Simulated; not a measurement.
# Mo2NO2 MXene monolayer in a perpendicular field

Aim: how the Mo2NO2 MXene monolayer screens a field along its normal, and what the field does to its bands. A positive field points along +c.

Method: plane-wave DFT, PBE-D3(BJ), built-in PAW.

## (1) Set-up

The cell holds 5 atoms: 2 O, 2 Mo and 1 N. Cell: a = 2.953 Å, b = 2.953 Å, c = 40.192 Å, α = 90.0°, β = 90.0°, γ = 120.0°. Vacuum lies along c.

## (2) Relaxing the slab

The starting cell is a guess, so the in-plane lattice and the atoms are relaxed first, with the slab cut off from its images along the normal.

Input file input.yaml:

```yaml
crystal:
  lattice:
    - [2.953236, 0.0, 0.0]
    - [-1.476618, 2.5575773994, 0.0]
    - [0.0, 0.0, 40.1923190102]
  atoms:
    - { symbol: O, position: [0.3333333333, 0.6666666667, 0.4428706887] }
    - { symbol: Mo, position: [0.6666666667, 0.3333333333, 0.4710076882], spin: 1.0 }
    - { symbol: "N", position: [0.0, 0.0, 0.5] }
    - { symbol: Mo, position: [0.3333333333, 0.6666666667, 0.5289923118], spin: 1.0 }
    - { symbol: O, position: [0.6666666667, 0.3333333333, 0.5571293113] }
  periodic: [true, true, false]
magnetization:
  spin_polarized: true
kpoints:
  mp_grid: { grid: [12, 12, 1] }
hamiltonian:
  xc: pbe
  dispersion: d3bj
scf:
  occupations: { method: fermi_dirac, width: 0.05 }
  convergence: { dr2_threshold: 1.0e-09 }
relax:
  f_tol: 0.004
  max_steps: 90
  cell: {}
output:
  write_potential: true
  write_density: true
  volumetric_format: npy
```

On the command line:

```sh
$ dft run input.yaml --threads 2 --pin off --max-ram 3072MiB --backend cpu --events-out ev --progress --plain --runs-dir out
```

Numbers of over 12 decimals in the logs are rounded to 6 here.

The log of the run:

```text
Warning: relax.cell: scf.convergence.dr2_threshold = 1e-9 eV is looser than the 2.34812587126e-10 eV advised for a relaxation that steers and ends on the stress (1e-10 eV for each atom of the cell: 5, times the square of relax.cell.stress_2d_tol = 0.05 N/m over 14.6 Å (the atoms' height at the walk's start and 5 Å past either face), 3.426e-2 GPa, over a crystal's default 0.05). What an SCF threshold leaves in a stress goes as its square root, and in the free energy as the threshold itself, and one threshold admits the most on a small cell: [figures from the program's tests cut] Set scf.convergence.dr2_threshold to 2.34812587126e-10 eV or tighter. [rest of the remark cut]
Engine: dft, x86_64-unknown-linux-gnu
Pseudopotentials: kind: paw
Pseudopotential: O, paw, valence charge 6, recommended cutoff 420 eV (normal), O.paw
Pseudopotential: Mo, paw, valence charge 14, recommended cutoff 420 eV (normal), Mo.paw
Pseudopotential: N, paw, valence charge 5, recommended cutoff 420 eV (normal), N.paw
Functional definition: PBE
  parameter kappa = 0.804
  parameter beta = 0.066725
  exchange = pbe_x(kappa = kappa, mu = beta*pi^2/3)
  correlation = pbe_c(beta = beta)
Crystal: 5 atoms, lattice volume = 303.578 Å³
Basis set: ecut = 420 eV, 5835 PW (Γ), exchange–correlation on 40×40×540 points (8 copies of the dense FFT grid, shifted against one another)
Bands: 29, of which v1, the nominal top of the filled ones, is band 23 counted from 1 (22 counted from 0)
Symmetry: 12 space group operations
Space group: P-3m1 (ITA 164), of the structure as read, at distance tolerance 6.7e-5 Å
Magnetic group: BNS 164.85 (UNI 1315), of the structure as read, at distance tolerance 6.7e-5 Å
k-points: 19 of 144
Non-local potential: O, projectors of the file, l = 0: 2, l = 1: 2, l = 2: 1
Non-local potential: Mo, projectors of the file, l = 0: 3, l = 1: 2, l = 2: 2, l = 3: 1
Non-local potential: N, projectors of the file, l = 0: 2, l = 1: 2, l = 2: 1
PAW form: soft (Blöchl's): semilocal exchange-correlation on the pseudo side does not see the compensation charge
PAW one-centre angular grid: O, 110 points (default); XC on 64 Gauss nodes
PAW one-centre angular grid: Mo, 590 points (default); XC on 64 Gauss nodes
PAW one-centre angular grid: N, 110 points (default); XC on 64 Gauss nodes
Initial density: superposition of atomic densities (neutral atoms: chi_scale 0, normalization atom)
Starting moments: Σ|m| = 2 μB on 2 of 5 sites
Initial wavefunctions: pseudopotential atomic-orbital guess
Functional: x = pbe(κ = 0.804, μ = 0.219515), c = pbe(β = 0.066725)
SCF iter   1: F=—  HF=-11438.687377 eV  |F-HF|=—  |Δ(HF+E_count)|=         —  Δρ=4.65e-2 (↑4.65e-2 ↓4.23e-2)  dr2=2.77e1  dr2_m=8.12e-2  M=1.191 μB ∫|m|=1.233 μB  β_m=0.30  ethr=3.10e-3  ⟨swp⟩=15.4  Hψ=9132  notcnv=0
Mixer restart at iter 1: flushing history
preconditioner: auto → LDOS  [metal: Δε(μ)=0.045 eV  Ē_g=11.792 eV  σ=0.050 eV  W_gap=0.22  n_scr=24 (ndim 8)  ℏωp=11.5 eV  f_vac=0.805  D(μ)=3.01/eV (n_scr^D=16)]
spin=Collinear: LDOS preconditioning applied to the charge; magnetization (m = ρ↑ − ρ↓) channel mixes plain (no charge-response kernel on spin).
SCF iter   2: F=—  HF=-11434.236156 eV  |F-HF|=—  |Δ(HF+E_count)|=    4.45e0  Δρ=2.91e-2 (↑2.91e-2 ↓2.66e-2)  dr2=1.15e1  dr2_m=3.94e-2  M=1.147 μB ∫|m|=1.197 μB  β_m=0.53  ethr=3.10e-3  ⟨swp⟩=4.6  Hψ=3323  notcnv=0  defer=23
SCF iter   3: F=—  HF=-11431.684986 eV  |F-HF|=—  |Δ(HF+E_count)|=    2.55e0  Δρ=4.91e-3 (↑4.91e-3 ↓4.91e-3)  dr2=2.73e-1  dr2_m=4.91e-3  M=0.968 μB ∫|m|=1.024 μB  β_m=0.60  ethr=3.10e-3  ⟨swp⟩=4.8  Hψ=3886  notcnv=0  defer=14
SCF iter   4: F=—  HF=-11431.743164 eV  |F-HF|=—  |Δ(HF+E_count)|=         —  Δρ=4.51e-3 (↑4.51e-3 ↓4.12e-3)  dr2=1.82e-2  dr2_m=4.72e-2  M=0.478 μB ∫|m|=0.520 μB  β_m=0.60  ethr=6.06e-4  ⟨swp⟩=3.9  Hψ=2606  notcnv=0  defer=8
SCF iter   5: F=—  HF=-11431.743711 eV  |F-HF|=—  |Δ(HF+E_count)|=   5.48e-4  Δρ=2.68e-3 (↑2.68e-3 ↓2.66e-3)  dr2=1.55e-3  dr2_m=1.93e-2  M=0.349 μB ∫|m|=0.379 μB  β_m=0.80  ethr=4.04e-5  ⟨swp⟩=3.6  Hψ=2807  notcnv=0  defer=8
SCF iter   6: F=—  HF=-11431.745909 eV  |F-HF|=—  |Δ(HF+E_count)|=   2.20e-3  Δρ=8.64e-4 (↑7.46e-4 ↓8.64e-4)  dr2=5.77e-4  dr2_m=1.61e-3  M=0.117 μB ∫|m|=0.127 μB  β_m=0.85  ethr=3.43e-6  ⟨swp⟩=4.1  Hψ=3159  notcnv=0  defer=8
SCF iter   7: F=—  HF=-11431.746160 eV  |F-HF|=—  |Δ(HF+E_count)|=   2.51e-4  Δρ=2.32e-4 (↑2.32e-4 ↓1.99e-4)  dr2=4.63e-5  dr2_m=1.19e-4  M=0.033 μB ∫|m|=0.035 μB  β_m=0.89  ethr=1.28e-6  ⟨swp⟩=3.6  Hψ=2748  notcnv=0  defer=8
SCF iter   8: F=—  HF=-11431.746264 eV  |F-HF|=—  |Δ(HF+E_count)|=   1.04e-4  Δρ=5.19e-5 (↑5.19e-5 ↓4.46e-5)  dr2=1.04e-5  dr2_m=4.44e-6  M=0.005 μB ∫|m|=0.006 μB  β_m=0.92  ethr=1.03e-7  ⟨swp⟩=4.5  Hψ=3065  notcnv=0  defer=6
SCF iter   9: F=—  HF=-11431.746263 eV  |F-HF|=—  |Δ(HF+E_count)|=   1.46e-6  Δρ=1.94e-5 (↑1.94e-5 ↓1.83e-5)  dr2=2.30e-6  dr2_m=5.13e-7  M=0.000 μB ∫|m|=0.001 μB  β_m=0.88  ethr=2.32e-8  ⟨swp⟩=3.2  Hψ=2527  notcnv=0  defer=6
SCF iter  10: F=—  HF=-11431.746264 eV  |F-HF|=—  |Δ(HF+E_count)|=   1.13e-6  Δρ=7.03e-6 (↑7.03e-6 ↓6.13e-6)  dr2=1.09e-7  dr2_m=9.80e-8  M=0.000 μB ∫|m|=0.000 μB  β_m=0.92  ethr=5.11e-9  ⟨swp⟩=3.0  Hψ=2386  notcnv=0  defer=6
SCF iter  11: F=—  HF=-11431.746264 eV  |F-HF|=—  |Δ(HF+E_count)|=   1.22e-7  Δρ=2.26e-6 (↑2.09e-6 ↓2.26e-6)  dr2=1.35e-8  dr2_m=9.14e-9  M=0.000 μB ∫|m|=0.000 μB  β_m=0.91  ethr=2.43e-10  ⟨swp⟩=3.8  Hψ=2890  notcnv=0  defer=6
SCF iter  12: F=—  HF=-11431.746264 eV  |F-HF|=—  |Δ(HF+E_count)|=   4.11e-8  Δρ=1.08e-6 (↑8.50e-7 ↓1.08e-6)  dr2=5.31e-9  dr2_m=8.73e-10  M=0.000 μB ∫|m|=0.000 μB  β_m=0.81  ethr=3.01e-11  ⟨swp⟩=4.3  Hψ=3080  notcnv=0  defer=6
SCF iter  13: F=—  HF=-11431.746264 eV  |F-HF|=—  |Δ(HF+E_count)|=   4.75e-8  Δρ=2.54e-7 (↑2.54e-7 ↓2.12e-7)  dr2=1.28e-10  dr2_m=9.97e-11  M=0.000 μB ∫|m|=0.000 μB  β_m=0.87  ethr=1.18e-11  ⟨swp⟩=3.6  Hψ=2729  notcnv=0  defer=6
SCF iter  14: F=-11431.746264 eV  HF=-11431.746264 eV  |F-HF|=1.15e-10  |Δ(HF+E_count)|=   4.57e-9  Δρ=7.80e-8 (↑6.02e-8 ↓7.80e-8)  dr2=1.55e-11  dr2_m=8.48e-12  M=0.000 μB ∫|m|=0.000 μB  ethr=1.00e-12  ⟨swp⟩=9.3  Hψ=9576  notcnv=0
WARN: the starting moments were not kept: the SCF closed with an absolute magnetisation of 4.7e-6 μB, where they sum to 2 μB in size (2 sites). That is at most 0.1 of that sum. Measured as dr2_m measures the in/out step, that magnetisation stands 4.4e-12 eV from none, at or under the dr2_threshold of 1.0e-9 eV: it is no larger than a step whose dr2_m would equal this threshold. The system may hold no moment; this SCF [...]
[...]
relax step   6: F+E_penalty+E_count = -11432.32437214 eV  Δ(F+E_penalty+E_count) = -4.547e-3 eV  max|allowed force component| = 7.775e-2 eV/Å  Δτ_max = 0.0079 Å  P = +0.570 N/m  Ω = 340.838 Å³  energy of the carried Pulay correction = -2.384e-2 eV  fix = [c, alpha, beta]  reactions: c +0.000 N/m  (10 SCF iters, accepted)
relax step   7: F+E_penalty+E_count = -11432.32441763 eV  Δ(F+E_penalty+E_count) = -4.549e-5 eV  max|allowed force component| = 1.844e-3 eV/Å  Δτ_max = 0.0022 Å  P = +0.016 N/m  Ω = 341.608 Å³  energy of the carried Pulay correction = -2.431e-2 eV  fix = [c, alpha, beta]  reactions: c +0.000 N/m  (9 SCF iters, accepted)
relax step   8: F+E_penalty+E_count = -11432.37679759 eV  Δ(F+E_penalty+E_count) = -5.238e-2 eV  max|allowed force component| = 5.598e-4 eV/Å  Δτ_max = 0.0000 Å  P = +1.116 N/m  Ω = 341.608 Å³  fix = [c, alpha, beta]  reactions: c +0.000 N/m  stress off target by 1.12e0 N/m on what of the cell is left free  SCF on the basis re-selected at this cell (its energy is not comparable with the rows above)  (6 SCF iters)
relax step   9: F+E_penalty+E_count = -11432.37737206 eV  Δ(F+E_penalty+E_count) = -5.745e-4 eV  max|allowed force component| = 2.604e-3 eV/Å  Δτ_max = 0.0066 Å  P = +0.096 N/m  Ω = 343.521 Å³  energy of the carried Pulay correction = -1.202e-3 eV  fix = [c, alpha, beta]  reactions: c +0.000 N/m  (10 SCF iters, accepted)
relax step  10: F+E_penalty+E_count = -11432.37728302 eV  Δ(F+E_penalty+E_count) = +8.904e-5 eV  max|allowed force component| = 2.133e-4 eV/Å  Δτ_max = 0.0003 Å  P = +0.000 N/m  Ω = 343.677 Å³  energy of the carried Pulay correction = -1.302e-3 eV  fix = [c, alpha, beta]  reactions: c +0.000 N/m  (7 SCF iters, accepted)
iter 1 solved again at ethr=2.58e-7 eV; its pass at ethr=3.10e-3 eV (dr2=1.16e-4 eV) is discarded
SCF iter   1: F=—  HF=-11432.377935 eV  |F-HF|=—  |Δ(HF+E_count)|=         —  Δρ=2.12e-5 (↑2.12e-5 ↓2.12e-5)  dr2=4.00e-7  dr2_m=6.52e-11  M=-0.000 μB ∫|m|=0.000 μB  β_m=0.65  ethr=2.58e-7  ⟨swp⟩=6.9  Hψ=14944  notcnv=0
preconditioner: auto → LDOS  [metal: Δε(μ)=0.022 eV  Ē_g=9.669 eV  σ=0.050 eV  W_gap=0.11  n_scr=20 (ndim 8)  ℏωp=10.8 eV  f_vac=0.824  D(μ)=3.14/eV (n_scr^D=16)]
spin=Collinear: LDOS preconditioning applied to the charge; magnetization (m = ρ↑ − ρ↓) channel mixes plain (no charge-response kernel on spin).
SCF iter   2: F=—  HF=-11432.378403 eV  |F-HF|=—  |Δ(HF+E_count)|=   4.68e-4  Δρ=7.50e-6 (↑7.50e-6 ↓7.50e-6)  dr2=1.06e-7  dr2_m=4.48e-11  M=-0.000 μB ∫|m|=0.000 μB  β_m=0.52  ethr=8.90e-10  ⟨swp⟩=5.1  Hψ=3706  notcnv=0
SCF iter   3: F=—  HF=-11432.378523 eV  |F-HF|=—  |Δ(HF+E_count)|=   1.19e-4  Δρ=3.59e-6 (↑3.59e-6 ↓3.59e-6)  dr2=8.84e-9  dr2_m=3.74e-11  M=-0.000 μB ∫|m|=0.000 μB  β_m=0.64  ethr=2.36e-10  ⟨swp⟩=4.1  Hψ=2213  notcnv=0
SCF iter   4: F=-11432.378600 eV  HF=-11432.378588 eV  |F-HF|=1.14e-5  |Δ(HF+E_count)|=   6.56e-5  Δρ=9.44e-7 (↑9.44e-7 ↓9.38e-7)  dr2=9.89e-10  dr2_m=6.25e-12  M=-0.000 μB ∫|m|=0.000 μB  ethr=2.22e-12  ⟨swp⟩=17.6  Hψ=12275  notcnv=0
the starting moments were not kept: the SCF closed with an absolute magnetisation of 2.4e-5 μB, where they sum to 2 μB in size (2 sites). That is at most 0.1 of that sum. Measured as dr2_m measures the in/out step, that magnetisation stands 1.2e-10 eV from none, at or under the dr2_threshold of 1.0e-9 eV: it is no larger than a step whose dr2_m would equal this threshold.
SCF 11 converged in 4 iterations: F = -11432.378600 eV  dr2 = 9.89e-10
relax step  11: F+E_penalty+E_count = -11432.37859957 eV  Δ(F+E_penalty+E_count) = -1.317e-3 eV  max|allowed force component| = 2.537e-4 eV/Å  Δτ_max = 0.0000 Å  P = +0.008 N/m  Ω = 343.677 Å³  fix = [c, alpha, beta]  reactions: c +0.000 N/m  stress off target by 8.30e-3 N/m on what of the cell is left free  SCF on the basis re-selected at this cell (its energy is not comparable with the rows above)  (4 SCF iters)
basis re-selected at this cell: Δ(F+E_penalty+E_count) = -1.317e-3 eV, ΔP = +0.008 N/m vs the last step (what re-selecting the basis moved, of the pressure what is left beyond the Pulay correction that the steps carried, after the strain that the cell walked since its last selection, with what the two solves' SCF thresholds leave and, on support functions, any second-order correction that the steps lacked; it is no m [...]
WARN: The output density's exchange-correlation potential varies sharply where the density is thin. Do not read a vacuum level from v_tot or v_xc, or from such a field of the output density. On a cell that repeats whose density bears no net charge and no dipole along the vacuum's axis use v_es (v_loc + v_h of the components); under efield.dipole_correction with no amplitude use v_es + v_field, which holds any externa [...]
SCF converged after 4 iterations
Magnetization: -0.0000 μB (22.5000 up, 22.5000 down)
Absolute magnetization: 0.0000 μB (∫|ρ↑−ρ↓|, with the PAW one-centre terms)
Spin contamination: 0.0000 ħ² per cell (⟨S²⟩ above its minimum at these occupations)
Per-site moments (μB) at R_I (Å): [(2.1157535562126654e-7, 0.862507), (-7.260377928706698e-6, 0.862507), (-1.1472841762429396e-6, 0.863423), (-7.2603779287741165e-6, 0.862507), (2.1157535566644614e-7, 0.862507)]
Free energy (F): -11432.378600 eV
Harris-Foulkes:  -11432.378588 eV  (|F-HF|=1.14e-5)
Internal energy: -11432.353791 eV  (E = F + TS)
E sigma→0 (E₀):  -11432.366195 eV
Entropy (-TS):   -0.024809 eV (-4.962 meV/atom)
Fermi energy:    -6.111911 eV
--- Per-component energies (eV) ---
  E_band       = -1171.864319
  E_kinetic    = 1365.155578
  E_local      = -182502.274281  (includes V_loc(G=0)·N_el)
  E_nonlocal   = 425.781837
  E_hartree    = 90319.312835
  E_xc         = -574.576617
  E_vxc        = -722.749964  (∫ρ·V_xc dr)
  E_paw        = -6844.586307  (= ΣΔE_a)
  E_vpaw       = -376.410803  (= ΣTr[D̂ρ^β])
  E_aug_tail   = 0.005017  (compensation charges beyond the density's cutoff)
  E_ewald      = 86380.028367
  E_disp       = -1.200219  (pairwise vdW)
  E_smearing   = -0.024809  (= −TS)
  E_closure    = -0.000000  (closes the sum)
  Σ components = -11432.378600   (vs F -11432.378600, Δ=0.00e0)
--- Forces (eV/Å), atoms counted from 1 ---
  atom   1  O     -0.00000000     0.00000000     0.00007326
  atom   2  Mo    -0.00000000     0.00000000     0.00025368
  atom   3  N     -0.00000000     0.00000000     0.00000000
  atom   4  Mo     0.00000000    -0.00000000    -0.00025368
  atom   5  O      0.00000000    -0.00000000    -0.00007326
  max |Σ_I F_I| component: 1.73e-17 eV/Å
--- 2D stress c σ (N/m, compression-positive) ---
        0.008301       0.000000       0.000000
        0.000000       0.008301      -0.000000
        0.000000      -0.000000       0.000000
  P = ½ c Tr σ = 0.0083 N/m
--- Band table (eV; the first three rows and the last of 38) ---
  k-point 0 ↑: bands = [... 19 lower, -9.0983, -8.5980, -8.5980, -6.4375, -5.3811, -5.3811, -4.5049, -3.5651, ... 2 higher]
  k-point 1 ↑: bands = [... 19 lower, -8.9544, -8.1471, -8.0668, -6.6037, -5.3216, -5.1589, -4.4752, -3.6725, ... 2 higher]
  k-point 2 ↑: bands = [... 19 lower, -8.9659, -7.9035, -7.4615, -6.5352, -5.0769, -4.9026, -4.4058, -3.6849, ... 2 higher]
  k-point 18 ↓: bands = [... 19 lower, -10.1642, -6.9499, -6.9499, -6.8080, -4.5598, -4.5598, -3.9346, -2.2734, ... 2 higher]
  the weakly bound empty levels are not read free of the cell's end (no_gap_told)
--- Relaxed structure (9 steps of the walk, 9 accepted, 2 SCFs on fresh bases) ---
  F+E_penalty+E_count = -11432.37859957 eV   max|allowed force component| = 2.537e-4 eV/Å   (the final SCF, on the basis selected at the relaxed cell)
  cell:  # Å, volume = 343.6767 Å³
    - [3.142232, 0, 0]
    - [-1.571116, 2.721253, 0]
    - [0, 0, 40.1923190102]
  atoms:
    - { symbol: O, position: [0.333333, 0.666667, 0.448158] }
    - { symbol: Mo, position: [0.666667, 0.333333, 0.474023] }
    - { symbol: N, position: [0, 0, 0.5] }
    - { symbol: Mo, position: [0.333333, 0.666667, 0.525977] }
    - { symbol: O, position: [0.666667, 0.333333, 0.551842] }
```

Run time: 47 s. Hardware: 2 threads of AMD EPYC 9R45, shared host; peak memory 0.83 GiB.

Relaxation path:

```csv
step,energy less that of the first step (eV),largest force component (eV/Å),volume (Å³)
1,0.0000,0.9040,303.58
2,-0.2585,0.9192,322.98
3,-0.4366,1.3947,354.79
4,-0.5415,0.5108,344.29
5,-0.5736,0.2492,343.25
6,-0.5781,0.0777,340.84
7,-0.5782,0.0018,341.61
8*,-0.6305,0.0006,341.61
9,-0.6311,0.0026,343.52
10,-0.6310,0.0002,343.68
11*,-0.6323,0.0003,343.68
```

Relaxation steps marked * repeat the geometry before them on a plane-wave basis chosen anew for their cell, so energy and pressure can jump there.

Forces are held to the 12 operations that the run works with; a distortion that breaks them can't arise in this run.

```csv
cell as run,before,after,change
a (Å),2.953,3.142,+6.4 %
b (Å),2.953,3.142,+6.4 %
```

The atoms that moved most (Å, along periodic axes as changes of fractional coordinates times the final cell, across vacuum about the mean position):

```csv
atom,dx,dy,dz,length
O1,0.000,0.000,0.213,0.213
O5,0.000,0.000,-0.213,0.213
Mo2,0.000,0.000,0.121,0.121
Mo4,0.000,0.000,-0.121,0.121
```

Final coordinates:

```xyz
5
Lattice="3.1422 0.0000 0.0000 -1.5711 2.7213 0.0000 0.0000 0.0000 40.1923" Properties=species:S:1:pos:R:3
O     0.0000    1.8142   18.0125
Mo    1.5711    0.9071   19.0521
N     0.0000    0.0000   20.0962
Mo    0.0000    1.8142   21.1402
O     1.5711    0.9071   22.1798
```

This step gave:

```
energy at zero smearing : -11432.3662 eV
```

The lattice constant a goes from 2.953 to 3.142 Å.

(Continued in part 2 of 2.)

[Logs are printed without paths, hosts, clocks, repeated set-up lines and the standing remarks that a program may print on its own settings, such as how far it seeks lower states.]

[Hosts, paths, dates, database ids (printed as entryN), source tags and the programs' standing remarks are cut or masked in the printed files.]

[Maps of the electrostatic potential energy from the program leave out the sawtooth potential of an applied field or a dipole correction, so their vacuum need not be flat; planar profiles and work functions include it.]
